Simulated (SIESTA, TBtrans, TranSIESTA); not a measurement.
# Green-function transport: Cr chain with an N atom bridging one bond

Wanted: T(E) and the current-voltage curve of Cr chain with an N atom bridging one bond. The current runs along the third cell vector; the first and last atoms are layers of the leads.

Calculated with SIESTA 5.4.2, TranSIESTA 5.4.2 and TBtrans 5.4.2; LDA, numerical atomic orbitals (DZP), PseudoDojo norm-conserving files converted to PSML; Green functions with half-infinite leads, in the first sound run; inputs show where later runs differ.

### 1. Starting point

The cell holds 13 atoms: 12 Cr and 1 N. Cell: a = 9.000 Å, b = 9.000 Å, c = 29.000 Å, α = 90.0°, β = 90.0°, γ = 90.0°. Regions: left electrode layer, 4 atoms (4 Cr); scattering region, 5 atoms (4 Cr and 1 N); right electrode layer, 4 atoms (4 Cr). Vacuum lies along a and b. The structure's axis is c.

As a file:

```xyz
13
Lattice="9.0000 0.0000 0.0000 0.0000 9.0000 0.0000 0.0000 0.0000 29.0000" Properties=species:S:1:pos:R:3
Cr    4.5000    4.5000    1.2000
Cr    4.5000    4.5000    3.6000
Cr    4.5000    4.5000    6.0000
Cr    4.5000    4.5000    8.4000
Cr    4.5000    4.5000   10.8000
Cr    4.5000    4.5000   13.2000
N     5.6502    4.5000   14.5000
Cr    4.5000    4.5000   15.8000
Cr    4.5000    4.5000   18.2000
Cr    4.5000    4.5000   20.6000
Cr    4.5000    4.5000   23.0000
Cr    4.5000    4.5000   25.4000
Cr    4.5000    4.5000   27.8000
```

### 2. Bulk run of the lead

First the electrode alone: a periodic run of one principal layer, saved for the self-energies. Its Fermi level is the reference for all that follows.

The input, ELEC.fdf:

```
SystemLabel ELEC
NumberOfAtoms 4
NumberOfSpecies 2
%block ChemicalSpeciesLabel
  1 24 Cr
  2 7 N
%endblock ChemicalSpeciesLabel
LatticeConstant 1.0 Ang
%block LatticeVectors
  9.000000 0.000000 0.000000
  0.000000 9.000000 0.000000
  0.000000 0.000000 9.600000
%endblock LatticeVectors
AtomicCoordinatesFormat Ang
%block AtomicCoordinatesAndAtomicSpecies
  4.500000 4.500000 1.200000 1
  4.500000 4.500000 3.600000 1
  4.500000 4.500000 6.000000 1
  4.500000 4.500000 8.400000 1
%endblock AtomicCoordinatesAndAtomicSpecies
%block DM.InitSpin
  1 4.00
  2 4.00
  3 4.00
  4 4.00
%endblock DM.InitSpin
XC.Functional LDA
XC.Authors PW92
PAO.BasisSize DZP
PAO.EnergyShift 0.01 Ry
PAO.SplitNorm 0.15
Mesh.Cutoff 300 Ry
ElectronicTemperature 300 K
Spin polarized
MaxSCFIterations 200
SCF.MustConverge true
SCF.DM.Tolerance 0.0001
SCF.H.Tolerance 0.001 eV
SCF.Mixer.Method Pulay
SCF.Mixer.Weight 0.05
SCF.Mixer.History 10
WriteMullikenPop 1
%block kgrid.MonkhorstPack
  1 0 0 0.0
  0 1 0 0.0
  0 0 32 0.0
%endblock kgrid.MonkhorstPack
Diag.ParallelOverK true
TS.HS.Save true
TS.DE.Save true
```

Run with:

```bash
> OMP_NUM_THREADS=1 mpirun -n 4 siesta ELEC.fdf > main.lead.out
```

What it wrote:

```text
[set-up: chosen lines alone; mixer, timer, moment and ruler lines and repeats of a warning are left out throughout]
                           *  WELCOME TO SIESTA  *
reinit: Reading from file ELEC.fdf
reinit: System Label: ELEC
Semicore shell(s) with  8 electrons included in the valence for Cr
%block PAO.Basis                 # Define Basis set
# WARNING: This information might be incomplete!
Cr                    5                    # Species label, number of l-shells
 n=3   0   1                         # n, l, Nzeta
   2.614
   1.000
 n=4   0   2                         # n, l, Nzeta
   7.430      5.518
   1.000      1.000
 n=3   1   1                         # n, l, Nzeta
   2.925
   1.000
 n=4   1   1                         # n, l, Nzeta
   7.430
   1.000
 n=3   2   2                         # n, l, Nzeta
   5.180      3.350
   1.000      1.000
N                     2                    # Species label, number of l-shells
 n=2   0   2                         # n, l, Nzeta
   3.968      2.641
   1.000      1.000
 n=2   1   2 P   1                   # n, l, Nzeta, Polarization, NzetaPol
   4.762      3.163
   1.000      1.000
%endblock PAO.Basis
siesta: System type = chain
initatomlists: Number of atoms, orbitals, and projectors:      4    76    72
redata: Spin configuration                          = collinear
redata: Mesh Cutoff                                 =   300.0000 Ry
redata: Max. number of SCF Iter                     =      200
Total number of electrons:    56.000000
siesta: k-grid: Number of k-points = 17
Attempting to read DM from file... Failed...
InitMesh: MESH = 96 x 96 x 108 = 995328
InitMesh: Mesh cutoff (required, used) =   300.000   314.456 Ry
[...]
iscf     Eharris(eV)        E_KS(eV)     FreeEng(eV)     dDmax    Ef(eV) dHmax(eV)
   scf:    1    -9380.844466    -9568.244132    -9568.274717  0.614828 -0.129407 35.069289
   scf:    2    -9667.952544    -9623.387464    -9623.421720  0.299342 -1.053466 21.641306
   scf:    3    -9671.427268    -9654.785066    -9654.814227  0.290718 -2.724537  5.850934
   scf:    4    -9657.501301    -9657.263593    -9657.289032  0.151435 -3.598390  1.495844
   scf:    5    -9657.198229    -9657.245225    -9657.264046  0.021509 -3.675012  2.204554
   scf:    6    -9657.527882    -9657.384580    -9657.392566  0.035332 -3.494650  1.840362
   scf:    7    -9657.485795    -9657.515731    -9657.522255  0.044980 -3.174849  0.437486
   scf:    8    -9657.508938    -9657.512470    -9657.518973  0.003252 -3.172591  0.500757
   scf:    9    -9657.532690    -9657.527549    -9657.534066  0.014273 -3.293501  0.010564
   scf:   10    -9657.525115    -9657.526664    -9657.533094  0.003264 -3.281341  0.126095
   scf:   11    -9657.527940    -9657.527631    -9657.534133  0.004008 -3.294380  0.003524
   scf:   12    -9657.527632    -9657.527634    -9657.534126  0.000611 -3.292697  0.016119
   scf:   13    -9657.527638    -9657.527637    -9657.534137  0.000303 -3.292619  0.008099
   scf:   14    -9657.527618    -9657.527630    -9657.534140  0.000252 -3.294209  0.002518
mix: Pulay -- inversion failed, > SVD [rank/size] 6 / 9
   scf:   15    -9657.527636    -9657.527633    -9657.534141  0.000087 -3.293944  0.000091
SCF Convergence by DM+H criterion
max |DM_out - DM_in|         :     0.0000870723
max |H_out - H_in|      (eV) :     0.0000913721
SCF cycle converged after 15 iterations
[...]
siesta: E_KS(eV) =            -9657.5276
[...]
Max    0.000000    constrained
[...]
siesta: Final energy (eV):
siesta:  Band Struct. =   -1777.835812
siesta:       Kinetic =    4302.637289
siesta:       Hartree =    7501.633097
siesta:         Edftu =       0.000000
siesta:       Eso     =       0.000000
siesta:    Ext. field =       0.000000
siesta:         Exch. =   -1312.576671
siesta:         Corr. =    -114.657183
siesta:     Bulk bias =       0.000000
siesta:   Exch.-corr. =   -1427.233854
siesta:  Ion-electron =  -19618.053136
siesta:       Ion-ion =    -416.511030
siesta:       Ekinion =       0.000000
siesta: D3 dispersion =       0.000000
siesta:         Total =   -9657.527633
siesta:         Fermi =      -3.293944
[...]
WARNING: BASIS_ENTHALPY and BASIS_HARRIS_ENTHALPY files are deprecated. They will be removed in future releases.
[...]
Mulliken Atomic Populations:
Atom #   charge [q] valence [e]      Sz [e]  Species
     1     0.000000   14.000000    5.016506  Cr
     2    -0.000000   14.000000    5.016506  Cr
     3     0.000000   14.000000    5.016506  Cr
     4    -0.000000   14.000000    5.016506  Cr
-------------------------------------------
 Total     0.000000               20.066024
[...]
Job completed
Job completed
```

The job ended after 5.2 s (4 MPI ranks of Arm Neoverse V1, shared host; peak memory 0.8 GiB).

This step gave:

```yaml
free_energy: -9657.5341 eV
fermi_energy: -3.294 eV
orbitals: 76
largest_coupling_past_the_next_principal_layer: 0 eV
```

SIESTA lists orbital radii in bohr. The longest on the lead's atoms, 7.43 bohr, is 3.93 Å, so two such orbitals overlap up to 7.86 Å; the nearest atoms of layers two apart are 12.00 Å apart. The projectors of the pseudopotentials let the Hamiltonian reach a little farther than the overlap.

A principal layer may touch only the next one. The stored Hamiltonian has no element past the next layer.

(Continued in part 2 of 6.)

[Logs are printed without paths, hosts, clocks, repeated set-up lines and the standing remarks that a program may print on its own settings, such as how far it seeks lower states.]

[Hosts, paths, dates, database ids (printed as entryN), source tags and the programs' standing remarks are cut or masked in the printed files.]

[The hand estimate by Mott's formula is printed only where it lies within 25 % of the full integral.]
